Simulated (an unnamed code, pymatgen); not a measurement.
# Simulating diffraction from AgAsS3

Wanted: positions, intensities and indices of the lines of AgAsS3. A made-up structure: cell and coordinates come from a PBEsol relaxation of a made-up starting structure.

Library: pymatgen 2026.9.24; kinematic powder X-ray diffraction, neutral independent atoms without anomalous dispersion, Lorentz-polarisation factor of an unpolarised beam without monochromator.

## Run 1: Cu Kα1 X-rays, λ = 1.54056 Å

Contents of sample.cif:

```cif
data_sample
_cell_length_a 4.67166
_cell_length_b 4.67166
_cell_length_c 4.67166
_cell_angle_alpha 90.0000
_cell_angle_beta 90.0000
_cell_angle_gamma 90.0000
_space_group_name_H-M_alt 'Pm-3m'
_space_group_IT_number 221
loop_
_space_group_symop_operation_xyz
  'x,y,z'
  '-x,-y,-z'
  '-y,x,z'
  'y,-x,-z'
  '-x,-y,z'
  'x,y,-z'
  'y,-x,z'
  '-y,x,-z'
  'x,-y,-z'
  '-x,y,z'
  '-y,-x,-z'
  'y,x,z'
  '-x,y,-z'
  'x,-y,z'
  'y,x,-z'
  '-y,-x,z'
  'z,x,y'
  '-z,-x,-y'
  'z,-y,x'
  '-z,y,-x'
  'z,-x,-y'
  '-z,x,y'
  'z,y,-x'
  '-z,-y,x'
  '-z,x,-y'
  'z,-x,y'
  '-z,-y,-x'
  'z,y,x'
  '-z,-x,y'
  'z,x,-y'
  '-z,y,x'
  'z,-y,-x'
  'y,z,x'
  '-y,-z,-x'
  'x,z,-y'
  '-x,-z,y'
  '-y,z,-x'
  'y,-z,x'
  '-x,z,y'
  'x,-z,-y'
  '-y,-z,x'
  'y,z,-x'
  '-x,-z,-y'
  'x,z,y'
  'y,-z,-x'
  '-y,z,x'
  'x,-z,y'
  '-x,z,-y'
loop_
_atom_site_label
_atom_site_type_symbol
_atom_site_fract_x
_atom_site_fract_y
_atom_site_fract_z
_atom_site_occupancy
  Ag1 Ag 0.000000 0.000000 0.000000 1
  As1 As 0.500000 0.500000 0.500000 1
  S1 S 0.000000 0.500000 0.500000 1
```

Contents of run.py:

```python
from pymatgen.analysis.diffraction.xrd import XRDCalculator
from pymatgen.core import Structure

s = Structure.from_file("sample.cif")
print(s.composition.formula, "|", len(s), "sites | density %.3f g/cm^3" % s.density)
calc = XRDCalculator(wavelength="CuKa1", debye_waller_factors={"Ag": 0.23, "As": 0.37, "S": 0.39})
pat = calc.get_pattern(s, two_theta_range=(5, 115))
print("two_theta,d_spacing,intensity,reflections")
for tt, d, i, hkls in zip(pat.x, pat.d_hkls, pat.y, pat.hkls):
    if i < 1:
        continue
    print(f"{tt:.3f},{d:.4f},{i:.2f}," + " ".join("(" + " ".join(map(str, h["hkl"])) + ")x%d" % h["multiplicity"] for h in hkls))
```

```console
$ python run.py
```

```text
Ag1 As1 S3 | 5 sites | density 4.544 g/cm^3
two_theta,d_spacing,intensity,reflections
26.969,3.3034,100.00,(1 1 0)x12
33.188,2.6972,28.81,(1 1 1)x8
38.509,2.3358,64.01,(2 0 0)x6
47.642,1.9072,41.25,(2 1 1)x24
55.597,1.6517,39.98,(2 2 0)x12
62.853,1.4773,17.07,(3 1 0)x24
66.303,1.4086,9.03,(3 1 1)x24
69.664,1.3486,12.88,(2 2 2)x8
76.186,1.2486,18.78,(3 2 1)x48
82.529,1.1679,5.99,(4 0 0)x6
88.781,1.1011,9.54,(4 1 1)x24 (3 3 0)x12
91.896,1.0718,3.95,(3 3 1)x24
95.018,1.0446,18.06,(4 2 0)x24
101.315,0.9960,5.18,(3 3 2)x24
107.756,0.9536,16.18,(4 2 2)x24
114.438,0.9162,14.97,(4 3 1)x48 (5 1 0)x24
```

It took 1.3 s on 4 threads of Intel(R) Xeon(R) CPU @ 2.60GHz (Ice Lake), with other jobs on the host, peak memory 0.17 GiB.

16 lines are printed; the strongest is 110 at 26.97° (d = 3.303 Å).

**Reading.** The cell of run 1 is cubic, Pm-3m. In the true structure no condition holds for general hkl: the lattice is primitive. The space group sets no further condition on zones or rows. Absences alone leave P23, Pm-3, P432, P-43m and Pm-3m; intensities must choose among them. The listed lines don't settle it: they also obey conditions that the true group lacks (for one, 0kl: k+l=2n), since the lines that break them are weak, overlapped or out of range. Groups such as Pn-3, Pn-3m, P2_13 and P4_232, each with conditions of its own, can't be excluded from this list.

[Logs are printed without paths, hosts, clocks, repeated set-up lines and the standing remarks that a program may print on its own settings, such as how far it seeks lower states.]

[A formula made up here can match a known compound.]
